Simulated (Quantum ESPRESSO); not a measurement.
# RhAl(110), 4 layers against a metal electrode: a series in the charge of the slab, part 2 of 4

What law, if any, do the results for RhAl(110), 4 layers against a metal electrode follow against the charge of the slab?

Quantum ESPRESSO 7.5; plane-wave DFT, PBE, GBRV ultrasoft pseudopotentials.

So far. Step 2 (Variable-cell relaxation of the reference):  The last row is no step: it is a fresh SCF in the final cell with a new plane-wave basis, -0 meV from the row before.

The structure was built from a prototype and need not be the compound's stable phase.

## (3) Relaxation with pw.x of the reference

What the set-up leaves free in this member is relaxed.

System of this step: RhAl(110), 4 layers. The cell holds 8 atoms: 4 Rh and 4 Al. Its edges and angles: a = 3.002 Å, b = 4.246 Å, c = 21.380 Å, α = 90.0°, β = 90.0°, γ = 90.0°. It derives from RhAl. Vacuum lies along c.

ref.relax.in

```
&control
  prefix = 'ref.relax'
  outdir = './out'
  pseudo_dir = './pseudo'
  nstep = 40
  forc_conv_thr = 0.001
  calculation = 'relax'
/
&system
  ibrav = 0
  nat = 8
  ntyp = 2
  ecutwfc = 40
  ecutrho = 200
  occupations = 'smearing'
  smearing = 'mv'
  degauss = 0.02
/
&electrons
  conv_thr = 1e-08
  mixing_beta = 0.4
  electron_maxstep = 120
  mixing_mode = 'local-TF'
/
&ions
/
ATOMIC_SPECIES
  Rh  102.9055  rh_pbe_v1.4.uspp.F.UPF
  Al  26.9815  al_pbe_v1.uspp.F.UPF
CELL_PARAMETERS angstrom
  3.00226241900000 0.00000000000000 0.00000000000000
  0.00000000000000 4.24582035900000 0.00000000000000
  0.00000000000000 0.00000000000000 21.37997237624401
ATOMIC_POSITIONS crystal
  Rh  0.000000000000 0.000000000000 0.351058494688
  Al  0.500000000000 0.500000000000 0.351058494688
  Rh  0.000000000000 0.500000000000 0.450352831563
  Al  0.500000000000 0.000000000000 0.450352831563
  Rh  0.000000000000 0.000000000000 0.549647168437
  Al  0.500000000000 0.500000000000 0.549647168437
  Rh  0.000000000000 0.500000000000 0.648941505312
  Al  0.500000000000 0.000000000000 0.648941505312
K_POINTS automatic
  10 8 1 0 0 0
```

Launch:

```console
$ OMP_NUM_THREADS=1 mpirun -n 4 pw.x -nk 4 -in ref.relax.in > ref.relax.out
```

Log:

```text
[banner, memory and clock lines left out]
Program PWSCF v.7.5 starts

          URL

     Message from routine setup:
     using ibrav=0 with symmetry is DISCOURAGED, use correct ibrav instead

     G-vector sticks info

     bravais-lattice index     =            0
     lattice parameter (alat)  =       5.6735  a.u.
     unit-cell volume          =    1839.1367 (a.u.)^3
     number of atoms/cell      =            8
     number of atomic types    =            2
     number of electrons       =        72.00
     number of Kohn-Sham states=           43
     kinetic-energy cutoff     =      40.0000  Ry
     charge density cutoff     =     200.0000  Ry
     scf convergence threshold =      1.0E-08
     mixing beta               =       0.4000
     number of iterations used =            8  local-TF  mixing
     energy convergence thresh.=      1.0E-04
     force convergence thresh. =      1.0E-03
     Exchange-correlation= SLA  PW   PBE  PBE
                           (   1   4   3   4   0   0   0)
     nstep                     =           40

     celldm(1)=   5.673454  celldm(2)=   0.000000  celldm(3)=   0.000000
     celldm(4)=   0.000000  celldm(5)=   0.000000  celldm(6)=   0.000000

     crystal axes: (cart. coord. in units of alat)
               a(1) = (   1.000000   0.000000   0.000000 )
               a(2) = (   0.000000   1.414207   0.000000 )
               a(3) = (   0.000000   0.000000   7.121287 )

     reciprocal axes: (cart. coord. in units 2 pi/alat)
               b(1) = (  1.000000  0.000000  0.000000 )
               b(2) = (  0.000000  0.707110  0.000000 )
               b(3) = (  0.000000  0.000000  0.140424 )

     PseudoPot. # 1 for Rh read from file:
     ./pseudo/rh_pbe_v1.4.uspp.F.UPF
     Pseudo is Ultrasoft + core correction, Zval = 15.0
     Generated by new atomic code, or converted to UPF format
     Using radial grid of  969 points,  7 beta functions with:
                l(1) =   0
                l(2) =   0
                l(3) =   1
                l(4) =   1
                l(5) =   2
                l(6) =   2
                l(7) =   2
     Q(r) pseudized with  8 coefficients,  rinner =    1.200   1.200   1.200
                                                       1.200   1.200

     PseudoPot. # 2 for Al read from file:
     ./pseudo/al_pbe_v1.uspp.F.UPF
     Pseudo is Ultrasoft + core correction, Zval =  3.0
     Generated by new atomic code, or converted to UPF format
     Using radial grid of  893 points,  3 beta functions with:
                l(1) =   0
                l(2) =   1
                l(3) =   2
     Q(r) pseudized with  8 coefficients,  rinner =    0.900   0.900   0.900
                                                       0.900   0.900

     atomic species   valence    mass     pseudopotential
     Rh               15.00   102.90550     Rh( 1.00)
     Al                3.00    26.98150     Al( 1.00)

      8 Sym. Ops., with inversion, found ( 4 have fractional translation)

   Cartesian axes

     site n.     atom                  positions (alat units)
         1        Rh     tau(   1) = (   0.0000000   0.0000000   2.4999883  )
         2        Al     tau(   2) = (   0.5000000   0.7071035   2.4999883  )
         3        Rh     tau(   3) = (   0.0000000   0.7071035   3.2070918  )
         4        Al     tau(   4) = (   0.5000000   0.0000000   3.2070918  )
         5        Rh     tau(   5) = (   0.0000000   0.0000000   3.9141952  )
         6        Al     tau(   6) = (   0.5000000   0.7071035   3.9141952  )
         7        Rh     tau(   7) = (   0.0000000   0.7071035   4.6212987  )
         8        Al     tau(   8) = (   0.5000000   0.0000000   4.6212987  )

     number of k points=    30  Marzari-Vanderbilt smearing, width (Ry)=  0.0200
                       cart. coord. in units 2pi/alat
        k(    1) = (   0.0000000   0.0000000   0.0000000), wk =   0.0250000
        k(    2) = (   0.0000000   0.0883888   0.0000000), wk =   0.0500000
        k(    3) = (   0.0000000   0.1767775   0.0000000), wk =   0.0500000
        k(    4) = (   0.0000000   0.2651663   0.0000000), wk =   0.0500000
        k(    5) = (   0.0000000  -0.3535550   0.0000000), wk =   0.0250000
        k(    6) = (   0.1000000   0.0000000   0.0000000), wk =   0.0500000
        k(    7) = (   0.1000000   0.0883888   0.0000000), wk =   0.1000000
        k(    8) = (   0.1000000   0.1767775   0.0000000), wk =   0.1000000
        k(    9) = (   0.1000000   0.2651663   0.0000000), wk =   0.1000000
        k(   10) = (   0.1000000  -0.3535550   0.0000000), wk =   0.0500000
        k(   11) = (   0.2000000   0.0000000   0.0000000), wk =   0.0500000
        k(   12) = (   0.2000000   0.0883888   0.0000000), wk =   0.1000000
        k(   13) = (   0.2000000   0.1767775   0.0000000), wk =   0.1000000
        k(   14) = (   0.2000000   0.2651663   0.0000000), wk =   0.1000000
        k(   15) = (   0.2000000  -0.3535550   0.0000000), wk =   0.0500000
        k(   16) = (   0.3000000   0.0000000   0.0000000), wk =   0.0500000
        k(   17) = (   0.3000000   0.0883888   0.0000000), wk =   0.1000000
        k(   18) = (   0.3000000   0.1767775   0.0000000), wk =   0.1000000
        k(   19) = (   0.3000000   0.2651663   0.0000000), wk =   0.1000000
        k(   20) = (   0.3000000  -0.3535550   0.0000000), wk =   0.0500000
        k(   21) = (   0.4000000   0.0000000   0.0000000), wk =   0.0500000
        k(   22) = (   0.4000000   0.0883888   0.0000000), wk =   0.1000000
        k(   23) = (   0.4000000   0.1767775   0.0000000), wk =   0.1000000
        k(   24) = (   0.4000000   0.2651663   0.0000000), wk =   0.1000000
        k(   25) = (   0.4000000  -0.3535550   0.0000000), wk =   0.0500000
        k(   26) = (  -0.5000000   0.0000000   0.0000000), wk =   0.0250000
        k(   27) = (  -0.5000000   0.0883888   0.0000000), wk =   0.0500000
        k(   28) = (  -0.5000000   0.1767775   0.0000000), wk =   0.0500000
        k(   29) = (  -0.5000000   0.2651663   0.0000000), wk =   0.0500000
        k(   30) = (  -0.5000000  -0.3535550   0.0000000), wk =   0.0250000

     Dense  grid:    87825 G-vectors     FFT dimensions: (  25,  40, 192)

     Smooth grid:    62917 G-vectors     FFT dimensions: (  24,  36, 180)

     Initial potential from superposition of free atoms

     starting charge      69.9897, renormalised to      72.0000

     negative rho (up, down):  2.189E-01 0.000E+00
     Starting wfcs are   64 randomized atomic wfcs

     per-process dynamical memory:   121.4 Mb

     Self-consistent Calculation

     iteration #  1     ecut=    40.00 Ry     beta= 0.40
[...]
-42.5198 -42.5190 -42.4248 -42.4245  -3.4655  -2.9155  -2.2974  -2.0166
    -1.3540  -1.1714  -0.7311  -0.6292  -0.3536   0.0762   0.3956   0.4970
     0.9495   0.9829   1.2425   1.3769   1.6801   1.8576   1.8754   2.0486
     2.4026   2.6469   2.9040   4.0519   4.4447   4.5060   4.5949   4.9336
     6.5503   7.0342   7.6281

          k = 0.4000 0.2652 0.0000 (  7858 PWs)   bands (ev):

   -42.9540 -42.9471 -42.9335 -42.9251 -42.8450 -42.8395 -42.6547 -42.6547
   -42.5200 -42.5192 -42.4244 -42.4240  -3.2178  -2.9407  -2.3764  -2.2344
    -1.0229  -0.7304  -0.5755  -0.4476   0.1317   0.3350   0.4294   0.6675
     0.8661   1.1370   1.2019   1.3829   1.6007   1.6209   1.8006   1.8563
     2.2944   2.3457   2.8518   2.9055   3.6034   4.1589   4.7025   4.9506
     6.4693   6.5466   7.5634

          k = 0.4000-0.3536 0.0000 (  7846 PWs)   bands (ev):

   -42.9505 -42.9505 -42.9307 -42.9307 -42.8414 -42.8414 -42.6547 -42.6547
   -42.5196 -42.5196 -42.4240 -42.4240  -3.0350  -3.0350  -2.3680  -2.3680
    -0.6463  -0.6463  -0.3884  -0.3884   0.2110   0.2110   0.7930   0.7930
     1.0180   1.0180   1.1561   1.1561   1.7089   1.7089   1.8828   1.8828
     2.0575   2.0575   2.3925   2.3925   3.7438   3.7438   4.9248   4.9248
     6.3395   6.3395   7.7007

          k =-0.5000 0.0000 0.0000 (  7844 PWs)   bands (ev):

   -42.9726 -42.9539 -42.9310 -42.9041 -42.8579 -42.8374 -42.6668 -42.6667
   -42.5182 -42.5177 -42.4244 -42.4238  -2.6939  -2.5789  -2.4711  -2.0293
    -1.6527  -1.6467  -1.2425  -0.8630  -0.8032  -0.0207   0.0180   0.4444
     0.6123   0.6564   0.8424   1.7593   1.8708   1.9835   2.0931   2.4924
     3.0926   3.2345   3.3713   4.1844   4.4437   4.8954   5.3246   6.0607
     6.6833   7.2329   7.6298

          k =-0.5000 0.0884 0.0000 (  7868 PWs)   bands (ev):

   -42.9718 -42.9546 -42.9316 -42.9078 -42.8550 -42.8374 -42.6668 -42.6668
   -42.5181 -42.5179 -42.4240 -42.4237  -2.7465  -2.5627  -2.4265  -2.0721
    -1.7044  -1.5268  -1.1228  -0.8223  -0.6633  -0.0330   0.0617   0.5791
     0.6774   0.7461   1.0046   1.6696   1.7367   2.0009   2.1025   2.4019
     2.9776   3.2675   3.2923   4.1618   4.3637   4.7497   5.1982   5.8414
     6.6106   7.2167   7.5752

          k =-0.5000 0.1768 0.0000 (  7860 PWs)   bands (ev):

   -42.9696 -42.9564 -42.9323 -42.9157 -42.8492 -42.8376 -42.6668 -42.6667
   -42.5185 -42.5178 -42.4236 -42.4233  -2.8587  -2.7441  -2.1693  -1.9890
    -1.8833  -1.1916  -0.8120  -0.6827  -0.2633   0.0908   0.3337   0.5384
     0.8320   0.8373   1.3355   1.5303   1.8822   1.8925   1.9025   2.1159
     2.9634   3.1132   3.1559   4.0800   4.1154   4.2219   4.6782   4.9497
     6.5417   7.0440   7.3123

          k =-0.5000 0.2652 0.0000 (  7862 PWs)   bands (ev):

   -42.9664 -42.9593 -42.9320 -42.9237 -42.8438 -42.8384 -42.6668 -42.6668
   -42.5187 -42.5179 -42.4232 -42.4228  -2.9502  -2.8970  -2.2454  -2.0958
    -1.3477  -0.7562  -0.4660  -0.4196   0.1962   0.2012   0.4114   0.7801
     0.8074   1.0950   1.1150   1.4415   1.6424   1.8196   2.0664   2.2826
     2.5659   3.0227   3.0443   3.2675   3.7667   3.9015   4.1261   4.3502
     6.2718   6.3525   7.2123

          k =-0.5000-0.3536 0.0000 (  7848 PWs)   bands (ev):

   -42.9628 -42.9628 -42.9293 -42.9293 -42.8403 -42.8403 -42.6668 -42.6668
   -42.5184 -42.5184 -42.4228 -42.4228  -2.9691  -2.9691  -2.2292  -2.2292
    -0.7520  -0.7520  -0.1038  -0.1038  -0.0719  -0.0719   0.9057   0.9057
     1.0220   1.0220   1.0739   1.0739   1.8226   1.8226   2.1194   2.1194
     2.4539   2.4539   3.2355   3.2355   3.4552   3.4552   4.1715   4.1715
     6.0609   6.0609   7.3423

     the Fermi energy is     3.3195 ev

!    total energy              =    -712.05249825 Ry
     estimated scf accuracy    <          2.9E-11 Ry
     smearing contrib. (-TS)   =       0.00024603 Ry
     internal energy E=F+TS    =    -712.05274428 Ry

     The total energy is F=E-TS. E is the sum of the following terms:
     one-electron contribution =   -3882.41891188 Ry
     hartree contribution      =    1961.33329363 Ry
     xc contribution           =    -137.36278634 Ry
     ewald contribution        =    1346.39566030 Ry

     convergence has been achieved in  11 iterations

     negative rho (up, down):  2.294E-01 0.000E+00

     Forces acting on atoms (cartesian axes, Ry/au):

     atom    1 type  1   force =     0.00000000    0.00000000    0.00081578
     atom    2 type  2   force =     0.00000000    0.00000000   -0.00035673
     atom    3 type  1   force =     0.00000000    0.00000000   -0.00118568
     atom    4 type  2   force =     0.00000000    0.00000000    0.00195097
     atom    5 type  1   force =     0.00000000    0.00000000    0.00118568
     atom    6 type  2   force =     0.00000000    0.00000000   -0.00195097
     atom    7 type  1   force =     0.00000000    0.00000000   -0.00081578
     atom    8 type  2   force =     0.00000000    0.00000000    0.00035673

     Total force =     0.003466     Total SCF correction =     0.000018
     Energy error            =      4.0E-05 Ry
     Gradient error          =      2.0E-03 Ry/Bohr

     number of scf cycles    =   8
     number of bfgs steps    =   7

     energy             old  =    -712.0524585834 Ry
     energy             new  =    -712.0524982512 Ry

     CASE: energy            _new < energy            _old

     new trust radius        =       0.0099873283 bohr
     new conv_thr            =            1.0E-10 Ry

ATOMIC_POSITIONS (crystal)
Rh               0.0000000000        0.0000000000        0.3547074721
Al               0.5000000000        0.5000000000        0.3487799573
Rh               0.0000000000        0.5000000000        0.4521968340
Al               0.5000000000        0.0000000000        0.4492272829
Rh               0.0000000000        0.0000000000        0.5478031660
Al               0.5000000000        0.5000000000        0.5507727171
Rh               0.0000000000        0.5000000000        0.6452925279
Al               0.5000000000        0.0000000000        0.6512200427

     XML data file
     NEW-OLD atomic charge density approx. for the potential

     negative rho (up, down):  2.289E-01 0.000E+00

     per-process dynamical memory:   139.4 Mb

     Self-consistent Calculation

     iteration #  1     ecut=    40.00 Ry     beta= 0.40
     Davidson diagonalization with overlap
     ethr =  1.00E-06,  avg # of iterations =  5.0

     negative rho (up, down):  2.289E-01 0.000E+00

     total energy              =    -712.05253473 Ry
     estimated scf accuracy    <       0.00010597 Ry

     iteration #  2     ecut=    40.00 Ry     beta= 0.40
     Davidson diagonalization with overlap
     ethr =  1.47E-07,  avg # of iterations =  1.3

     negative rho (up, down):  2.289E-01 0.000E+00

     total energy              =    -712.05253275 Ry
     estimated scf accuracy    <       0.00004157 Ry

     iteration #  3     ecut=    40.00 Ry     beta= 0.40
     Davidson diagonalization with overlap
     ethr =  5.77E-08,  avg # of iterations =  1.4

     negative rho (up, down):  2.289E-01 0.000E+00

     total energy              =    -712.05253380 Ry
     estimated scf accuracy    <       0.00000434 Ry

     iteration #  4     ecut=    40.00 Ry     beta= 0.40
     Davidson diagonalization with overlap
     ethr =  6.03E-09,  avg # of iterations =  2.3

     negative rho (up, down):  2.289E-01 0.000E+00

     total energy              =    -712.05253432 Ry
     estimated scf accuracy    <       0.00000053 Ry

     iteration #  5     ecut=    40.00 Ry     beta= 0.40
     Davidson diagonalization with overlap
     ethr =  7.33E-10,  avg # of iterations =  2.5

     negative rho (up, down):  2.289E-01 0.000E+00

     total energy              =    -712.05253427 Ry
     estimated scf accuracy    <       0.00000027 Ry

     iteration #  6     ecut=    40.00 Ry     beta= 0.40
     Davidson diagonalization with overlap
     ethr =  3.76E-10,  avg # of iterations =  1.9

     negative rho (up, down):  2.289E-01 0.000E+00

     total energy              =    -712.05253427 Ry
     estimated scf accurac
```

The job ended after 11 min (4 MPI ranks of Intel Xeon Platinum 8375C at 2.90GHz (Ice Lake), shared host; peak memory 1.1 GiB).

Step by step:

```
step  energy less that of the first step (eV)  largest force (eV/Å)
   1                                   0.0000                0.7571
   2                                  -0.0427                0.6031
   3                                  -0.0769                0.4257
   4                                  -0.1041                0.1450
   5                                  -0.1077                0.1172
   6                                  -0.1084                0.1001
   7                                  -0.1089                0.0792
   8                                  -0.1094                0.0502
   9                                  -0.1099                0.0448
  10                                  -0.1101                0.0419
  11                                  -0.1102                0.0272
  12                                  -0.1103                0.0069
```

The atoms that moved most (Å):

```
atom     dx     dy      dz  length
 Rh1  0.000  0.000   0.083   0.083
 Rh7  0.000  0.000  -0.083   0.083
 Al8  0.000  0.000   0.051   0.051
 Al2  0.000  0.000  -0.051   0.051
 Rh5  0.000  0.000  -0.035   0.035
 Rh3  0.000  0.000   0.035   0.035
 Al4  0.000  0.000  -0.018   0.018
 Al6  0.000  0.000   0.018   0.018
```

Final coordinates:

```cif
data_structure
_symmetry_space_group_name_H-M 'P 1'
_symmetry_Int_Tables_number 1
_cell_length_a 3.0023
_cell_length_b 4.2458
_cell_length_c 21.3800
_cell_angle_alpha 90.000
_cell_angle_beta 90.000
_cell_angle_gamma 90.000
_cell_volume 272.53
loop_
_atom_site_label
_atom_site_type_symbol
_atom_site_fract_x
_atom_site_fract_y
_atom_site_fract_z
_atom_site_occupancy
Rh1 Rh 0.00000 0.00000 0.35493 1
Al2 Al 0.50000 0.50000 0.34868 1
Rh3 Rh 0.00000 0.50000 0.45199 1
Al4 Al 0.50000 0.00000 0.44949 1
Rh5 Rh 0.00000 0.00000 0.54801 1
Al6 Al 0.50000 0.50000 0.55051 1
Rh7 Rh 0.00000 0.50000 0.64507 1
Al8 Al 0.50000 0.00000 0.65132 1
```

The relaxation lowers the energy by 14 meV an atom.

This step gave:

| Property | Result |
| --- | --- |
| free energy | -9687.9686 eV |
| Fermi energy | 3.322 eV |

(Continued in part 3 of 4.)

[Logs are printed without paths, hosts, clocks, repeated set-up lines and the standing remarks that a program may print on its own settings, such as how far it seeks lower states.]

[Hosts, paths, dates, database ids (printed as entryN), source tags and the programs' standing remarks are cut or masked in the printed files.]

[Maps of the electrostatic potential energy from the unnamed code leave out the sawtooth potential of an applied field or a dipole correction, so their vacuum need not be flat; planar profiles and work functions include it.]
